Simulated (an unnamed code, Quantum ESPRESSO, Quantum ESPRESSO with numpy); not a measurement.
# MgH2 (invented, CdI2 type): band edges in two programs, part 2 of 4

Wanted: the same band-edge quantities of MgH2 (invented, CdI2 type) from two programs at one cell.

Quantum ESPRESSO 7.5 and the unnamed code; DFT LDA, scalar-relativistic, plane waves, GBRV ultrasoft pseudopotentials (the session's first sound run).

So far, gap on the ground-state mesh (eV): step 2 (ground state, Quantum ESPRESSO) 3.65.

## (3) Bands over the whole zone, Quantum ESPRESSO

Transport needs the bands over the whole zone. They are solved at fixed density on 18×18×10 points, with empty bands.

nscf.in

```
&CONTROL
  verbosity = 'high'
  calculation = 'nscf'
  prefix      = 'x'
  outdir      = './tmp'
  pseudo_dir  = './pseudo'
/
&SYSTEM
  nbnd = 15
  ibrav       = 0
  nat         = 3
  ntyp        = 2
  ecutwfc     = 45.0
  ecutrho     = 270.0
  occupations = 'fixed'
/
&ELECTRONS
  diago_full_acc = .true.
  diago_thr_init = 1.0d-9
  conv_thr         = 1.0d-12
  mixing_beta      = 0.7
  electron_maxstep = 100
/
ATOMIC_SPECIES
 Mg     24.3050  Mg.upf
 H       1.0080  H.upf
CELL_PARAMETERS angstrom
     2.967122932    0.000000000    0.000000000
    -1.483561466    2.569603835    0.000000000
     0.000000000    0.000000000    4.183560042
ATOMIC_POSITIONS crystal
 Mg     0.000000000   0.000000000   0.000000000
 H      0.333333333   0.666666667   0.223590574
 H      0.666666667   0.333333333   0.776409426
K_POINTS automatic
 18 18 10 0 0 0
```

Run with:

```sh
> OMP_NUM_THREADS=1 mpirun -n 4 pw.x -nk 4 -in nscf.in > nscf.out
```

The log of the run:

```text
[banner, memory and clock lines left out]
Program PWSCF v.7.5

     Atomic positions and unit cell read from directory:
     ./tmp/x.save/

     Message from routine setup:
     using ibrav=0 with symmetry is DISCOURAGED, use correct ibrav instead

     G-vector sticks info

     bravais-lattice index     =            0
     lattice parameter (alat)  =       5.6070  a.u.
     unit-cell volume          =     215.2506 (a.u.)^3
     number of atoms/cell      =            3
     number of atomic types    =            2
     number of electrons       =        12.00
     number of Kohn-Sham states=           15
     kinetic-energy cutoff     =      45.0000  Ry
     charge density cutoff     =     270.0000  Ry
     Exchange-correlation=  SLA  PZ   NOGX NOGC
                           (   1   1   0   0   0   0   0)

     celldm(1)=   5.607050  celldm(2)=   0.000000  celldm(3)=   0.000000
     celldm(4)=   0.000000  celldm(5)=   0.000000  celldm(6)=   0.000000

     crystal axes: (cart. coord. in units of alat)
               a(1) = (   1.000000   0.000000   0.000000 )
               a(2) = (  -0.500000   0.866025   0.000000 )
               a(3) = (   0.000000   0.000000   1.409972 )

     reciprocal axes: (cart. coord. in units 2 pi/alat)
               b(1) = (  1.000000  0.577350 -0.000000 )
               b(2) = (  0.000000  1.154701  0.000000 )
               b(3) = (  0.000000 -0.000000  0.709234 )

     PseudoPot. # 1 for Mg read from file:
     ./pseudo/Mg.upf
     Pseudo is Ultrasoft, Zval = 10.0
     Using radial grid of  821 points,  7 beta functions with:
                l(1) =   0
                l(2) =   0
                l(3) =   0
                l(4) =   1
                l(5) =   1
                l(6) =   2
                l(7) =   2
     Q(r) pseudized with  8 coefficients,  rinner =    1.200   1.200   1.200
                                                       1.200   1.200

     PseudoPot. # 2 for H  read from file:
     ./pseudo/H.upf
     Pseudo is Ultrasoft, Zval =  1.0
     Using radial grid of  615 points,  2 beta functions with:
                l(1) =   0
                l(2) =   0
     Q(r) pseudized with  8 coefficients,  rinner =    0.700

     atomic species   valence    mass     pseudopotential
     Mg               10.00    24.30500     Mg( 1.00)
     H                 1.00     1.00800     H ( 1.00)

     12 Sym. Ops., with inversion, found

   Cartesian axes

     site n.     atom                  positions (alat units)
         1        Mg     tau(   1) = (   0.0000000   0.0000000   0.0000000  )
         2        H      tau(   2) = (  -0.0000000   0.5773503   0.3152564  )
         3        H      tau(   3) = (   0.5000000   0.2886751   1.0947155  )

   Crystallographic axes

     site n.     atom                  positions (cryst. coord.)
         1        Mg     tau(   1) = (  0.0000000  0.0000000  0.0000000  )
         2        H      tau(   2) = (  0.3333333  0.6666667  0.2235906  )
         3        H      tau(   3) = (  0.6666667  0.3333333  0.7764094  )

     number of k points=   330
                       cart. coord. in units 2pi/alat
        k(    1) = (   0.0000000   0.0000000   0.0000000), wk =   0.0006173
        k(    2) = (   0.0000000   0.0000000   0.0709234), wk =   0.0012346
        k(    3) = (   0.0000000   0.0000000   0.1418468), wk =   0.0012346
        k(    4) = (   0.0000000   0.0000000   0.2127702), wk =   0.0012346
        k(    5) = (   0.0000000   0.0000000   0.2836936), wk =   0.0012346
        k(    6) = (   0.0000000   0.0000000  -0.3546170), wk =   0.0006173
        [...]

                       cryst. coord.
        k(    1) = (   0.0000000   0.0000000   0.0000000), wk =   0.0006173
        k(    2) = (   0.0000000   0.0000000   0.1000000), wk =   0.0012346
        k(    3) = (   0.0000000   0.0000000   0.2000000), wk =   0.0012346
        k(    4) = (   0.0000000   0.0000000   0.3000000), wk =   0.0012346
        k(    5) = (   0.0000000   0.0000000   0.4000000), wk =   0.0012346
        k(    6) = (   0.0000000   0.0000000  -0.5000000), wk =   0.0006173
        [...]

     Dense  grid:    16187 G-vectors     FFT dimensions: (  30,  30,  45)

     Smooth grid:     8763 G-vectors     FFT dimensions: (  24,  24,  36)

     The potential is recalculated from file :
     ./tmp/x.save/charge-density

     Starting wfcs are    7 randomized atomic wfcs +    8 random wfcs

     Band Structure Calculation
     Davidson diagonalization with overlap

     Computing kpt #:     1  of    83 on this pool

     Computing kpt #:     2  of    83 on this pool

     Computing kpt #:     3  of    83 on this pool

     Computing kpt #:     4  of    83 on this pool

     Computing kpt #:     5  of    83 on this pool

     Computing kpt #:     6  of    83 on this pool

     Computing kpt #:     7  of    83 on this pool

     Computing kpt #:     8  of    83 on this pool

     Computing kpt #:     9  of    83 on this pool

     Computing kpt #:    10  of    83 on this pool

     Computing kpt #:    11  of    83 on this pool

     Computing kpt #:    12  of    83 on this pool

     Computing kpt #:    13  of    83 on this pool

     Computing kpt #:    14  of    83 on this pool

     Computing kpt #:    15  of    83 on this pool

     Computing kpt #:    16  of    83 on this pool

[...]
Computing kpt #:    76  of    83 on this pool

     Computing kpt #:    77  of    83 on this pool

     Computing kpt #:    78  of    83 on this pool

     Computing kpt #:    79  of    83 on this pool

     Computing kpt #:    80  of    83 on this pool

     Computing kpt #:    81  of    83 on this pool

     Computing kpt #:    82  of    83 on this pool

     Computing kpt #:    83  of    83 on this pool

     ethr =  1.00E-09,  avg # of iterations = 23.2

     End of band structure calculation

          k = 0.0000 0.0000 0.0000 (  1079 PWs)   bands (ev):

   -71.7222 -39.1774 -39.1254 -39.1254  -5.4138   0.7236   6.4149  14.3362
    15.9635  15.9635  16.2104  18.3702  18.3702  22.4789  23.3173

          k = 0.0000 0.0000 0.0709 (  1085 PWs)   bands (ev):

   -71.7222 -39.1775 -39.1254 -39.1254  -5.3525   0.4262   6.8442  14.3798
    15.9997  15.9997  16.1570  18.4217  18.4217  22.0730  23.0780

          k = 0.0000 0.0000 0.1418 (  1091 PWs)   bands (ev):

   -71.7222 -39.1777 -39.1254 -39.1254  -5.1760  -0.2573   7.9195  14.4667
    16.0224  16.0989  16.0989  18.5713  18.5713  21.0896  22.5087

          k = 0.0000 0.0000 0.2128 (  1067 PWs)   bands (ev):

   -71.7222 -39.1778 -39.1254 -39.1254  -4.9133  -1.0142   9.3129  14.3898
    15.9734  16.2314  16.2314  18.7991  18.7991  19.7702  21.8548

     [... levels at further points cut ...]
          k =-0.2778 0.5453-0.2837 (  1103 PWs)   bands (ev):

   -71.7154 -39.1729 -39.1683 -39.1610  -0.2337   0.3770   6.1509   7.0191
     7.3587   8.9074  18.1964  19.3643  20.8456  22.4023  23.4018

     highest occupied, lowest unoccupied level (ev):     1.3495    4.8561

     XML data file, pseudopotentials, collected wavefunctions
```

Numbers from this step:

```
gap on the band mesh : 3.507 eV
```

## (4) Effective masses, Quantum ESPRESSO

The curvature is taken from levels at small steps around each extremum, in 13 directions and at two step lengths.

bands.in, as its differences from nscf.in of step 3:

```diff
@@ -2,3 +2,3 @@
   verbosity = 'high'
-  calculation = 'nscf'
+  calculation = 'bands'
   prefix      = 'x'
@@ -34,3 +34,12 @@
  H      0.666666667   0.333333333   0.776409426
-K_POINTS automatic
- 18 18 10 0 0 0
+K_POINTS crystal
+ 159
+   0.000000000  0.446057312 -0.386753058 1
+   0.018889291  0.436612667 -0.386753058 1
+   0.000000000  0.462415918 -0.386753058 1
+   0.000000000  0.446057312 -0.360119687 1
+   0.013356746  0.450946221 -0.386753058 1
+   0.013356746  0.427811658 -0.386753058 1
+   0.013356746  0.439378939 -0.367920421 1
+   0.013356746  0.439378939 -0.405585695 1
+      [... 151 more points cut here ...]
```

Run with:

```sh
> OMP_NUM_THREADS=1 mpirun -n 4 pw.x -nk 4 -in bands.in > bands.out
```

The log of the run:

```text
[banner, memory and clock lines left out]
Program PWSCF v.7.5

     Atomic positions and unit cell read from directory:
     ./tmp/x.save/

     Message from routine setup:
     using ibrav=0 with symmetry is DISCOURAGED, use correct ibrav instead

     G-vector sticks info

     bravais-lattice index     =            0
     lattice parameter (alat)  =       5.6070  a.u.
     unit-cell volume          =     215.2506 (a.u.)^3
     number of atoms/cell      =            3
     number of atomic types    =            2
     number of electrons       =        12.00
     number of Kohn-Sham states=           15
     kinetic-energy cutoff     =      45.0000  Ry
     charge density cutoff     =     270.0000  Ry
     Exchange-correlation=  SLA  PZ   NOGX NOGC
                           (   1   1   0   0   0   0   0)

     celldm(1)=   5.607050  celldm(2)=   0.000000  celldm(3)=   0.000000
     celldm(4)=   0.000000  celldm(5)=   0.000000  celldm(6)=   0.000000

     crystal axes: (cart. coord. in units of alat)
               a(1) = (   1.000000   0.000000   0.000000 )
               a(2) = (  -0.500000   0.866025   0.000000 )
               a(3) = (   0.000000   0.000000   1.409972 )

     reciprocal axes: (cart. coord. in units 2 pi/alat)
               b(1) = (  1.000000  0.577350 -0.000000 )
               b(2) = (  0.000000  1.154701  0.000000 )
               b(3) = (  0.000000 -0.000000  0.709234 )

     PseudoPot. # 1 for Mg read from file:
     ./pseudo/Mg.upf
     Pseudo is Ultrasoft, Zval = 10.0
     Using radial grid of  821 points,  7 beta functions with:
                l(1) =   0
                l(2) =   0
                l(3) =   0
                l(4) =   1
                l(5) =   1
                l(6) =   2
                l(7) =   2
     Q(r) pseudized with  8 coefficients,  rinner =    1.200   1.200   1.200
                                                       1.200   1.200

     PseudoPot. # 2 for H  read from file:
     ./pseudo/H.upf
     Pseudo is Ultrasoft, Zval =  1.0
     Using radial grid of  615 points,  2 beta functions with:
                l(1) =   0
                l(2) =   0
     Q(r) pseudized with  8 coefficients,  rinner =    0.700

     atomic species   valence    mass     pseudopotential
     Mg               10.00    24.30500     Mg( 1.00)
     H                 1.00     1.00800     H ( 1.00)

     12 Sym. Ops., with inversion, found

   Cartesian axes

     site n.     atom                  positions (alat units)
         1        Mg     tau(   1) = (   0.0000000   0.0000000   0.0000000  )
         2        H      tau(   2) = (  -0.0000000   0.5773503   0.3152564  )
         3        H      tau(   3) = (   0.5000000   0.2886751   1.0947155  )

   Crystallographic axes

     site n.     atom                  positions (cryst. coord.)
         1        Mg     tau(   1) = (  0.0000000  0.0000000  0.0000000  )
         2        H      tau(   2) = (  0.3333333  0.6666667  0.2235906  )
         3        H      tau(   3) = (  0.6666667  0.3333333  0.7764094  )

     number of k points=   159
                       cart. coord. in units 2pi/alat
        k(    1) = (   0.0000000   0.5150626  -0.2742984), wk =   0.0125786
        k(    2) = (   0.0188893   0.5150626  -0.2742984), wk =   0.0125786
        k(    3) = (   0.0000000   0.5339519  -0.2742984), wk =   0.0125786
        k(    4) = (   0.0000000   0.5150626  -0.2554091), wk =   0.0125786
        k(    5) = (   0.0133567   0.5284194  -0.2742984), wk =   0.0125786
        k(    6) = (   0.0133567   0.5017059  -0.2742984), wk =   0.0125786
        [...]

                       cryst. coord.
        k(    1) = (   0.0000000   0.4460573  -0.3867531), wk =   0.0125786
        k(    2) = (   0.0188893   0.4366127  -0.3867531), wk =   0.0125786
        k(    3) = (   0.0000000   0.4624159  -0.3867531), wk =   0.0125786
        k(    4) = (   0.0000000   0.4460573  -0.3601197), wk =   0.0125786
        k(    5) = (   0.0133567   0.4509462  -0.3867531), wk =   0.0125786
        k(    6) = (   0.0133567   0.4278117  -0.3867531), wk =   0.0125786
        [...]

     Dense  grid:    16187 G-vectors     FFT dimensions: (  30,  30,  45)

     Smooth grid:     8763 G-vectors     FFT dimensions: (  24,  24,  36)

     The potential is recalculated from file :
     ./tmp/x.save/charge-density

     Starting wfcs are    7 randomized atomic wfcs +    8 random wfcs

     Band Structure Calculation
     Davidson diagonalization with overlap

     Computing kpt #:     1  of    40 on this pool

     Computing kpt #:     2  of    40 on this pool

     Computing kpt #:     3  of    40 on this pool

     Computing kpt #:     4  of    40 on this pool

     Computing kpt #:     5  of    40 on this pool

     Computing kpt #:     6  of    40 on this pool

     Computing kpt #:     7  of    40 on this pool

     Computing kpt #:     8  of    40 on this pool

     Computing kpt #:     9  of    40 on this pool

     Computing kpt #:    10  of    40 on this pool

     Computing kpt #:    11  of    40 on this pool

     Computing kpt #:    12  of    40 on this pool

     Computing kpt #:    13  of    40 on this pool

     Computing kpt #:    14  of    40 on this pool

     Computing kpt #:    15  of    40 on this pool

     Computing kpt #:    16  of    40 on this pool

[...]
Computing kpt #:    33  of    40 on this pool

     Computing kpt #:    34  of    40 on this pool

     Computing kpt #:    35  of    40 on this pool

     Computing kpt #:    36  of    40 on this pool

     Computing kpt #:    37  of    40 on this pool

     Computing kpt #:    38  of    40 on this pool

     Computing kpt #:    39  of    40 on this pool

     Computing kpt #:    40  of    40 on this pool

     ethr =  1.00E-09,  avg # of iterations = 20.0

     End of band structure calculation

          k = 0.0000 0.5151-0.2743 (  1093 PWs)   bands (ev):

   -71.7162 -39.1842 -39.1695 -39.1393  -1.2394   0.3304   4.8533   6.6200
    12.9568  13.2223  14.7910  16.4045  16.7533  20.0633  22.7896

          k = 0.0189 0.5151-0.2743 (  1091 PWs)   bands (ev):

   -71.7162 -39.1841 -39.1695 -39.1394  -1.2353   0.3324   4.8590   6.6250
    12.5805  13.5879  14.6653  16.4715  16.8377  20.0755  22.7993

          k = 0.0000 0.5340-0.2743 (  1093 PWs)   bands (ev):

   -71.7161 -39.1851 -39.1694 -39.1395  -1.0970   0.2925   4.8740   6.3864
    12.8825  13.1965  14.7939  16.3742  17.0333  19.7719  23.0399

          k = 0.0000 0.5151-0.2554 (  1093 PWs)   bands (ev):

   -71.7162 -39.1842 -39.1695 -39.1393  -1.2882   0.3581   4.8626   6.7935
    12.8145  13.1607  14.9506  16.2767  16.5491  19.5841  23.3978

     [... levels at further points cut ...]
          k = 0.2060 0.2981-0.0218 (  1094 PWs)   bands (ev):

   -71.7179 -39.1714 -39.1643 -39.1391  -3.4347   1.3451   7.8407   8.0033
     9.7635  13.1241  15.2998  17.9602  18.7574  19.6697  22.4226

     XML data file, pseudopotentials, collected wavefunctions
```

Numbers from this step:

* gap: 3.488 eV
* least direct gap at the extrema: 4.523 eV

Principal masses from central differences at 0.008 and 0.03 1/Å; none where several bands meet, where no mass tensor could be fitted or where the gap at the point is too small for a parabola; 0.04 and 0.08 1/Å away from Γ, extrapolated to zero step, since the plane-wave count jumps with k. Band extrema:

| band | point | k1 | k2 | k3 | valleys in the zone | degeneracy | E - E_VBM (eV) | direct gap there (eV) | m1 (m_e) | m2 (m_e) | m3 (m_e) | DOS mass of one valley (m_e) | conductivity mass (m_e) | non-parabolicity (1/eV) |
| --- | --- | --- | --- | --- | --- | --- | --- | --- | --- | --- | --- | --- | --- | --- |
| conduction | (0,0.45,-0.39) | 0 | 0.4461 | -0.3868 | 6 | 1 | 3.488 | 4.523 | 0.271 | 0.735 | 1.06 | 0.597 | 0.501 | - |
| conduction | K | 0.3333 | 0.3333 | 0 | 2 | 1 | 4.089 | 5.597 | 0.401 | 0.401 | 1.04 | 0.551 | 0.505 | - |
| valence | Γ-K 0.55 | 0.1842 | 0.1849 | 0 | 6 | 1 | 0 | 6.527 | 0.588 | 0.868 | 3.41 | 1.2 | 0.954 | - |

Cartesian directions of the cell. Directional masses, by row:

| band | point | branch from the edge | offset from the edge (eV) | m along 100 (m_e) | m along 010 (m_e) | m along 001 (m_e) | m along 110 (m_e) | m along 101 (m_e) | m along 011 (m_e) | m along 111 (m_e) |
| --- | --- | --- | --- | --- | --- | --- | --- | --- | --- | --- |
| conduction | (0,0.45,-0.39) | 1 | 0 | 1.06 | 0.282 | 0.666 | 0.446 | 0.82 | 0.325 | 0.423 |
| conduction | K | 1 | 0 | 0.401 | 0.401 | 1.04 | 0.401 | 0.579 | 0.579 | 0.504 |
| valence | Γ-K 0.55 | 1 | 0 | 1.97 | 1.06 | 0.589 | 0.915 | 0.955 | 0.74 | 0.782 |

The refined gap is 3.488 eV, 165 meV under the value on the ground-state mesh, which misses an extremum.

## (5) Transport from the interpolated bands, Quantum ESPRESSO

The bands are interpolated by star functions and summed on a fine mesh. With rigid bands and one relaxation time τ, the Seebeck coefficient is free of τ and the conductivities scale with it.

This step: DFT LDA, scalar-relativistic, plane waves, GBRV ultrasoft pseudopotentials (Quantum ESPRESSO with numpy post-processing).

Numbers from this step:

- hole density-of-states mass at 300 K: 4.47 m_e, all valleys
- electron density-of-states mass at 300 K: 2 m_e, all valleys; rough where light
- gap used: 3.488 eV

Mean of the diagonal. The Seebeck coefficient by n-type doping:

| n-type doping (cm^-3) | 300 K (μV/K) | 600 K (μV/K) | 900 K (μV/K) |
| --- | --- | --- | --- |
| 1.0e17 | -776 | -866 | -919 |
| 1.0e18 | -577 | -668 | -721 |
| 3.0e18 | -483 | -573 | -626 |
| 1.0e19 | -380 | -470 | -523 |
| 3.0e19 | -288 | -376 | -428 |
| 1.0e20 | -192 | -275 | -326 |
| 3.0e20 | -116 | -188 | -236 |
| 1.0e21 | -57.1 | -107 | -146 |

Mean of the diagonal. Seebeck coefficient against p-type doping:

| p-type doping (cm^-3) | 300 K (μV/K) | 600 K (μV/K) | 900 K (μV/K) |
| --- | --- | --- | --- |
| 1.0e17 | 892 | 969 | 1010 |
| 1.0e18 | 694 | 771 | 811 |
| 3.0e18 | 599 | 676 | 717 |
| 1.0e19 | 496 | 572 | 613 |
| 3.0e19 | 402 | 478 | 518 |
| 1.0e20 | 300 | 374 | 415 |
| 3.0e20 | 211 | 281 | 320 |
| 1.0e21 | 120 | 181 | 219 |

Settings: bands on 18×18×10 points, 1870 star functions (5 a point), sums on 96×96×55; no shift of the gap.

[end of part 2 of 4]

[Launcher and loader lines and one remark on files are left out of these logs.]

[Logs are printed without paths, hosts, clocks, repeated set-up lines and the standing remarks that a program may print on its own settings, such as how far it seeks lower states.]

[Hosts, paths, dates, database ids (printed as entryN), source tags and the programs' standing remarks are cut or masked in the printed files.]
